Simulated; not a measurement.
# The Cl-GaAs-Cl chair bilayer (AA) between two gates

Aim: screening and gap of the neutral Cl-GaAs-Cl chair bilayer (AA) between oppositely charged gates.

Program: an electronic-structure code. Level of theory: plane-wave DFT, PBEsol-D3(BJ), built-in PAW. Results are calculated unless marked as measured.

This is a report of a sequence of runs, with most program output left out.

## (1) Set-up

The cell holds 8 atoms: 4 Cl, 2 As and 2 Ga. Its edges and angles: a = 3.977 Å, b = 3.977 Å, c = 58.207 Å, α = 90.0°, β = 90.0°, γ = 120.0°. Regions: layer 1: Cl-GaAs-Cl chair, 4 atoms (2 Cl, 1 As and 1 Ga); layer 2: Cl-GaAs-Cl chair, 4 atoms (2 Cl, 1 As and 1 Ga). Vacuum lies along c.

## (2) Relaxation

The starting cell is a guess, so the in-plane lattice and the atoms are relaxed first, with the slab cut off from its images along the normal.

File input.yaml:

```yaml
crystal:
  lattice:
    - [3.9765, 0.0, 0.0]
    - [-1.98825, 3.4437500181, 0.0]
    - [0.0, 0.0, 58.2066666687]
  atoms:
    - { symbol: Cl, position: [0.6666666667, 0.3333333333, 0.3831176268] }
    - { symbol: As, position: [0.6666666667, 0.3333333333, 0.4210857863] }
    - { symbol: Ga, position: [0.3333333333, 0.6666666667, 0.4348871836] }
    - { symbol: Cl, position: [0.3333333333, 0.6666666667, 0.4733707479] }
    - { symbol: Cl, position: [0.6666666667, 0.3333333333, 0.5266292521] }
    - { symbol: As, position: [0.6666666667, 0.3333333333, 0.5645974115] }
    - { symbol: Ga, position: [0.3333333333, 0.6666666667, 0.5783988088] }
    - { symbol: Cl, position: [0.3333333333, 0.6666666667, 0.6168823732] }
  periodic: [true, true, false]
kpoints:
  mp_grid: { grid: [12, 12, 1] }
hamiltonian:
  xc: pbesol
  dispersion: d3bj
scf:
  occupations: { method: fermi_dirac, width: 0.05 }
  convergence: { dr2_threshold: 1.0e-09 }
relax:
  f_tol: 0.004
  max_steps: 90
  cell: {}
output:
  write_potential: true
  write_density: true
  volumetric_format: npy
```

On the command line:

```
> dft run input.yaml --threads 4 --pin off --max-ram 12288MiB --backend cpu --events-out ev --progress --plain --runs-dir out
```

The job ended after 3.5 min (4 threads of Arm Neoverse V1, shared host; peak memory 1.6 GiB; 14 min of CPU time).

Step by step:

```tsv
step	energy less that of the first step (eV)	largest force component (eV/Å)	volume (Å³)
1	0.0000	1.4085	797.09
2	-0.2178	0.4675	822.57
3	-0.2629	0.1090	826.76
4	-0.2705	0.0645	828.19
5	-0.2734	0.0277	828.88
6	-0.2740	0.0088	829.06
7	-0.2741	0.0008	829.11
8*	-0.2750	0.0005	829.11
```

Relaxation steps marked * repeat the geometry before them on a plane-wave basis chosen anew for their cell, so energy and pressure can jump there.

Forces are held to the 6 operations that the run works with; a distortion that breaks them can't arise in this run.

```tsv
cell as run	before	after	change
a (Å)	3.977	4.056	+2.0 %
b (Å)	3.977	4.056	+2.0 %
```

The atoms that moved most (Å, along periodic axes as changes of fractional coordinates times the final cell, across vacuum about the mean position):

```tsv
atom	dx	dy	dz	length
Cl8	0.000	0.000	-0.491	0.491
Cl1	0.000	0.000	0.461	0.461
As2	0.000	0.000	0.422	0.422
Ga7	0.000	0.000	-0.389	0.389
Ga3	0.000	0.000	0.348	0.348
As6	0.000	0.000	-0.318	0.318
Cl5	0.000	0.000	-0.278	0.278
Cl4	0.000	0.000	0.247	0.247
```

Final coordinates:

```cif
data_structure
_symmetry_space_group_name_H-M 'P 1'
_symmetry_Int_Tables_number 1
_cell_length_a 4.0556
_cell_length_b 4.0556
_cell_length_c 58.2067
_cell_angle_alpha 90.000
_cell_angle_beta 90.000
_cell_angle_gamma 120.000
_cell_volume 829.11
loop_
_atom_site_label
_atom_site_type_symbol
_atom_site_fract_x
_atom_site_fract_y
_atom_site_fract_z
_atom_site_occupancy
Cl1 Cl 0.66667 0.33333 0.39103 1
As2 As 0.66667 0.33333 0.42833 1
Ga3 Ga 0.33333 0.66667 0.44086 1
Cl4 Cl 0.33333 0.66667 0.47761 1
Cl5 Cl 0.66667 0.33333 0.52185 1
As6 As 0.66667 0.33333 0.55913 1
Ga7 Ga 0.33333 0.66667 0.57171 1
Cl8 Cl 0.33333 0.66667 0.60844 1
```

Numbers from this step:

- energy at zero smearing: -21361.5035 eV

The lattice constant a goes from 3.977 to 4.056 Å.

## (3) Gated layer, displacement field 0, start network

The slab is cut off from its images along the normal. Two sheets of opposite charge stand for the gates, so the stack stays neutral in a displacement field; barriers ahead of the sheets keep electrons from leaking to them. The uncharged case sets the zero.

The cell differs from the one that the last finished run ended in (c 58.207 → 56.255 Å).

File input.yaml:

```yaml
crystal:
  lattice:
    - [4.0555819999, 0.0, 0.0]
    - [-2.0277909999, 3.512237039, 0.0]
    - [0.0, 0.0, 56.2545735509]
  atoms:
    - { symbol: Cl, position: [0.6666666667, 0.3333333333, 0.3875240469] }
    - { symbol: As, position: [0.6666666667, 0.3333333333, 0.4261226372] }
    - { symbol: Ga, position: [0.3333333333, 0.6666666667, 0.4390840873] }
    - { symbol: Cl, position: [0.3333333333, 0.6666666667, 0.4771046149] }
    - { symbol: Cl, position: [0.6666666667, 0.3333333333, 0.5228819059] }
    - { symbol: As, position: [0.6666666667, 0.3333333333, 0.561460637] }
    - { symbol: Ga, position: [0.3333333333, 0.6666666667, 0.5744763271] }
    - { symbol: Cl, position: [0.3333333333, 0.6666666667, 0.6124759531] }
  periodic: [true, true, false]
  symmetry: { detect: true }
kpoints:
  mp_grid: { grid: [24, 24, 1] }
  band_path:
    path: [[0, 0, 0], [0.5, 0, 0], [0.33333333, 0.33333333, 0], [0, 0, 0]]
    npoints: 16
hamiltonian:
  xc: pbesol
  dispersion: d3bj
scf:
  occupations: { method: fermi_dirac, width: 0.05 }
  convergence: { dr2_threshold: 1.0e-10 }
output:
  forces: true
  eigenvalues: true
  dos: { projected: true, e_range: [-3, 3], de: 0.01 }
  write_potential: true
  write_density: true
  volumetric_format: npy
  elf: true
external_charges:
  - { charge: 0, barrier: 10, axis: 3, height: 37.955, sigma: 0.25 }
  - { charge: 0, barrier: 10, axis: 3, height: 18.3, sigma: 0.25 }
```

Wall time 2.8 min (4 threads); peak memory 2.7 GiB.

Numbers from this step:

```yaml
energy_at_zero_smearing: -21361.5032 eV
gap_along_the_path: 0.1442 eV
smallest_direct_gap_along_the_path: 0.1442 eV
gap_the_smaller_of_path_and_mesh: 0.1442 eV
potential_beyond_the_upper_barrier_and_gate_less_the_barrier_from_the_fermi_level: 6.735 eV
```

Running mean over a fixed 2.8 Å (it still follows the layers) of the planar mean; beyond a gate it holds the 10 eV model barrier. Electron's electrostatic potential energy less the Fermi level against z:

z (Å), electron's electrostatic potential energy less the Fermi level (eV) and a bar from the least value:
```
        4       14.9 ###########################
        5       14.9 ###########################
        6       14.9 ###########################
        7       14.9 ###########################
        8       14.9 ###########################
        9       14.9 ###########################
       10       14.9 ###########################
       11       14.9 ###########################
       12       14.9 ###########################
       13       14.9 ###########################
       14       14.9 ###########################
       15       14.9 ###########################
       16       14.9 ###########################
       17       14.4 ##########################
       18       11.0 #####################
       19        7.4 ################
       20        4.2 ###########
       21        1.7 #######
       22        0.2 #####
       23       -1.9 ##
       24       -3.2 
       25       -2.7 #
       26       -1.3 ###
       27        1.5 #######
       28        1.6 #######
       29        1.8 ########
       30        0.1 #####
       31       -1.6 ##
       32       -2.4 #
       33       -1.5 ###
       34        0.9 ######
       35        3.0 #########
       36        5.4 #############
       37        8.3 #################
       38       11.9 #######################
       39       15.5 ############################
       40       16.7 ##############################
       41       16.7 ##############################
       42       16.7 ##############################
       43       16.7 ##############################
       44       16.7 ##############################
       45       16.7 ##############################
       46       16.7 ##############################
       47       16.7 ##############################
       48       16.7 ##############################
       49       16.7 ##############################
       50       16.7 ##############################
       51       16.7 ##############################
       52       16.7 ##############################
```

The density of states has structure finer than the step of the table below, so its rows give means over 0.2 eV, whole bins alone (the curve runs from -3 to 2 eV). Peaks (eV: height): -2.91: 11.7, -2.53: 11.6, -2.22: 20.6, -2.04: 12.0, 1.77: 7.60.

Table of density of states by energy, zero at the Fermi level of the run, which the smearing sets inside the gap; means over each step:

```tsv
energy (eV)	density of states (states/eV a cell)
-2.8	6.82
-2.6	6.71
-2.4	4.81
-2.2	10.3
-2.0	9.10
-1.8	7.07
-1.6	3.93
-1.4	2.96
-1.2	2.74
-1.0	2.46
-0.8	2.35
-0.6	1.28
-0.4	0.921
-0.2	0.519
0.0	0.0106
0.2	0.0707
0.4	0.0877
0.6	0.120
0.8	0.161
1.0	0.983
1.2	2.53
1.4	2.97
1.6	4.02
1.8	4.63
```

Projected DOS per atom over height of the atomic layer and energy from the Fermi level. Layers: Cl As Ga Cl Cl As Ga Cl from below.

Ten even steps from '_' (0.00 states/eV) to '@' (4.28 states/eV), each cell a mean:
```
..--..__________
::==::__________
..::::__________
__....__________
________________
________________
________________
________________
________________
________________
__________..____
__________..____
________....__::
________....__::
__..__________::
__..__________::
....__::..____**
....__::--__..@@
..____::**__..@@
______::--____==
..____**::____..
--__..@@::..____
```
Columns: height of the atomic layer (Å) from 21.8 to 34.5 (not evenly spaced); rows upwards: energy from the Fermi level (eV) from -2.98 to 1.97.

The electronic bands at the labelled points (eV, zero at the Fermi level of the run, which the smearing sets inside the gap):

```tsv
point	band 39	band 40	band 41	band 42	band 43	band 44	band 45	band 46
Γ	-1.04	-1.04	-0.14	-0.14	0.00	0.89	0.98	2.00
halfway	-1.83	-1.70	-1.49	-0.59	1.31	1.50	2.24	2.40
M	-2.24	-2.03	-1.76	-0.87	1.02	1.77	1.92	2.66
halfway	-2.24	-2.19	-2.07	-1.30	1.77	2.54	2.68	3.43
K	-2.42	-2.19	-2.09	-1.59	1.86	2.77	3.76	4.69
halfway	-2.16	-1.81	-1.68	-0.92	1.45	2.36	2.50	3.39
Γ	-1.04	-1.04	-0.14	-0.14	0.00	0.89	0.98	2.00
```

Valence density in the ca plane at fractional y = 0.333, with atoms of Cl and As within 0.2 Å of it. It is the smooth field of the valence electrons, not physical close to the nuclei.

Ten steps, logarithmic in the rise over the least value, from '0' (0 e/Å³) to '9' (26 e/Å³), each cell a mean:
```
00000000000000000012110112211000000000012110
00000000000000000233321234421000000000233321
00000000000000001343432368741000000001243432
00000000000000001331343379941000000001331343
00000000000000001244432368731000000001244432
00000000000000000133321134321000000000133321
00000000000000000011110011111000000000011110
00000000000000000000000001110000010000000000
00000000000000000000000000110000111000000000
00000000000000000000000000110000111000000000
00000000000000000000000001110000010000000000
```
Columns run along c (16.0 Å, from fractional 0.26 to 0.55 of the cell), rows up along a (4.1 Å). Atoms in or near the plane, at fractional coordinates: Cl at (0.39, 0.67), As at (0.43, 0.67), Cl at (0.52, 0.67).

ELF in the ca plane at fractional y = 0.333, with atoms of Cl and As within 0.2 Å of it. It is the smooth field of the valence electrons, not physical close to the nuclei.

Ten even steps from '0' (0.00) to '9' (0.90), each cell a mean:
```
00000000000158998523688741023430027998424788
00000000000269999854667751000100169999755677
00000000000369877875324651000000279867864335
00000000000378745875223541000000278636874223
00000000000369988875435651000000279978865335
00000000000268999754677751001100059999645677
00000000000147898523688741124541026897424688
00000000000013453101455421247874002443102465
00000000000000000000233221368886100000001233
00000000000000000000233321358885100000001233
00000000000024564202466431146773002554112566
```
Columns run along c (16.0 Å, from fractional 0.29 to 0.57 of the cell), rows up along a (4.1 Å). Atoms in or near the plane, at fractional coordinates: Cl at (0.39, 0.67), As at (0.43, 0.67), Cl at (0.52, 0.67), As at (0.56, 0.67).

Electrostatic potential energy in the ca plane at fractional y = 0.333, with atoms of Cl and As within 0.2 Å of it. With pseudopotentials it is smooth inside the atoms' cores, unlike the true potential.

Values in eV, 6 rows by 16 columns, each cell a mean:
```
  9   9   9   5  -1  -1  -8 -13 -10 -17  -6  -2   0  -1 -12  -8
  9   9   9   5  -1  -2 -29 -42 -18  -4 -12  -2   0  -4 -43 -29
  9   9   9   5  -1  -2 -24 -37 -17 -11 -11  -2   0  -3 -37 -24
  9   9   9   5  -1  -1  -4  -6  -7 -12  -6  -2  -1  -1  -5  -4
  9   9   9   5  -1  -1  -1  -1  -3  -6  -6  -3  -2   0   0  -1
  9   9   9   5  -1  -1  -1  -2  -3  -6  -6  -2  -2   0   0  -1
```
Columns run along c (16.0 Å, from fractional 0.26 to 0.55 of the cell; values clipped at the 3rd and 97th percentile), rows up along a (4.1 Å). Atoms in or near the plane, at fractional coordinates: Cl at (0.39, 0.67), As at (0.43, 0.67), Cl at (0.52, 0.67).

The gap, the smaller of path and mesh, is 0.144 eV.

## (4) Gated layer, displacement field 1.81 V/nm

Edit input.yaml of step 3 so:

```diff
@@ -30,3 +30,2 @@
   eigenvalues: true
-  dos: { projected: true, e_range: [-3, 3], de: 0.01 }
   write_potential: true
@@ -34,5 +33,6 @@
   volumetric_format: npy
-  elf: true
 external_charges:
   - { charge: 0, barrier: 10, axis: 3, height: 37.955, sigma: 0.25 }
+  - { charge: -0.014244, axis: 3, height: 39.455, sigma: 0.5 }
   - { charge: 0, barrier: 10, axis: 3, height: 18.3, sigma: 0.25 }
+  - { charge: 0.014244, axis: 3, height: 16.8, sigma: 0.5 }
```

The job ended after 3 min (4 threads; peak memory 2.3 GiB; 12 min of CPU time).

This step gave:

| Item | Value |
| --- | --- |
| energy at zero smearing | -21361.4635 eV |
| potential beyond the upper barrier and gate, less the barrier, from the Fermi level | 7.647 eV |

The electronic bands at the labelled points (eV, zero at the Fermi level):

```tsv
point	band 39	band 40	band 41	band 42	band 43	band 44	band 45	band 46
Γ	-1.19	-1.19	-0.14	-0.08	-0.08	0.82	0.96	2.06
halfway	-1.74	-1.62	-1.60	-0.52	1.15	1.35	2.30	2.46
M	-2.14	-2.01	-1.83	-0.79	0.88	1.60	1.99	2.71
halfway	-2.30	-2.12	-1.99	-1.20	1.61	2.40	2.73	3.48
K	-2.45	-2.13	-1.96	-1.50	1.70	2.83	3.62	4.59
halfway	-2.11	-1.91	-1.57	-0.84	1.29	2.35	2.43	3.45
Γ	-1.19	-1.19	-0.14	-0.08	-0.08	0.82	0.96	2.06
```

Force by atom:

```tsv
atom	x (eV/Å)	y (eV/Å)	z (eV/Å)	size
Cl1	0.0000	0.0000	-0.0578	0.0578
As2	0.0000	0.0000	0.0629	0.0629
Ga3	0.0000	0.0000	0.0398	0.0398
Cl4	0.0000	0.0000	-0.0421	0.0421
Cl5	0.0000	0.0000	-0.0464	0.0464
As6	0.0000	0.0000	0.0324	0.0324
Ga7	0.0000	0.0000	0.0713	0.0713
Cl8	0.0000	0.0000	-0.0598	0.0598
```

There is no gap.

Of the bands kept, 1 crosses the Fermi level on this path.

## (5) Gated layer, displacement field -1.81 V/nm

Edit input.yaml of step 4 so:

```diff
@@ -35,4 +35,4 @@
   - { charge: 0, barrier: 10, axis: 3, height: 37.955, sigma: 0.25 }
-  - { charge: -0.014244, axis: 3, height: 39.455, sigma: 0.5 }
+  - { charge: 0.014244, axis: 3, height: 39.455, sigma: 0.5 }
   - { charge: 0, barrier: 10, axis: 3, height: 18.3, sigma: 0.25 }
-  - { charge: 0.014244, axis: 3, height: 16.8, sigma: 0.5 }
+  - { charge: -0.014244, axis: 3, height: 16.8, sigma: 0.5 }
```

Elapsed: 3 min, on 4 threads; peak memory 2.3 GiB; 12 min of CPU time.

The gap, the smaller of path and mesh, is 0.431 eV.

## (6) Gated layer, displacement field 3.62 V/nm

Edit input.yaml of step 5 so:

```diff
@@ -35,4 +35,4 @@
   - { charge: 0, barrier: 10, axis: 3, height: 37.955, sigma: 0.25 }
-  - { charge: 0.014244, axis: 3, height: 39.455, sigma: 0.5 }
+  - { charge: -0.028488, axis: 3, height: 39.455, sigma: 0.5 }
   - { charge: 0, barrier: 10, axis: 3, height: 18.3, sigma: 0.25 }
-  - { charge: -0.014244, axis: 3, height: 16.8, sigma: 0.5 }
+  - { charge: 0.028488, axis: 3, height: 16.8, sigma: 0.5 }
```

It took 2.8 min on 4 threads; peak memory 2.3 GiB.

The electronic bands at the labelled points (eV, zero at the Fermi level):

```tsv
point	band 39	band 40	band 41	band 42	band 43	band 44	band 45	band 46
Γ	-1.28	-1.28	-0.23	-0.03	-0.03	0.71	1.00	2.10
halfway	-1.76	-1.62	-1.52	-0.46	1.04	1.26	2.35	2.51
M	-2.05	-2.05	-1.81	-0.72	0.79	1.49	2.04	2.74
halfway	-2.33	-2.06	-1.90	-1.13	1.49	2.31	2.77	3.51
K	-2.45	-2.08	-1.86	-1.42	1.58	2.86	3.53	4.49
halfway	-2.07	-1.92	-1.48	-0.78	1.17	2.26	2.47	3.37
Γ	-1.28	-1.28	-0.23	-0.03	-0.03	0.71	1.00	2.10
```

There is no gap.

Of the bands kept, 1 crosses the Fermi level on this path.

## (7) Gated layer, displacement field -3.62 V/nm

Edit input.yaml of step 6 so:

```diff
@@ -30,2 +30,3 @@
   eigenvalues: true
+  dos: { projected: true, e_range: [-3, 3], de: 0.01 }
   write_potential: true
@@ -33,6 +34,7 @@
   volumetric_format: npy
+  elf: true
 external_charges:
   - { charge: 0, barrier: 10, axis: 3, height: 37.955, sigma: 0.25 }
-  - { charge: -0.028488, axis: 3, height: 39.455, sigma: 0.5 }
+  - { charge: 0.028488, axis: 3, height: 39.455, sigma: 0.5 }
   - { charge: 0, barrier: 10, axis: 3, height: 18.3, sigma: 0.25 }
-  - { charge: 0.028488, axis: 3, height: 16.8, sigma: 0.5 }
+  - { charge: -0.028488, axis: 3, height: 16.8, sigma: 0.5 }
```

Wall time 2.9 min (4 threads); peak memory 2.7 GiB; 11 min of CPU time.

(Part 1 of 2 ends here.)

[Logs are printed without paths, hosts, clocks, repeated set-up lines and the standing remarks that a program may print on its own settings, such as how far it seeks lower states.]

[Hosts, paths, dates, database ids (printed as entryN), source tags and the programs' standing remarks are cut or masked in the printed files.]

[Maps of the electrostatic potential energy from the program leave out the sawtooth potential of an applied field or a dipole correction, so their vacuum need not be flat; planar profiles and work functions include it.]
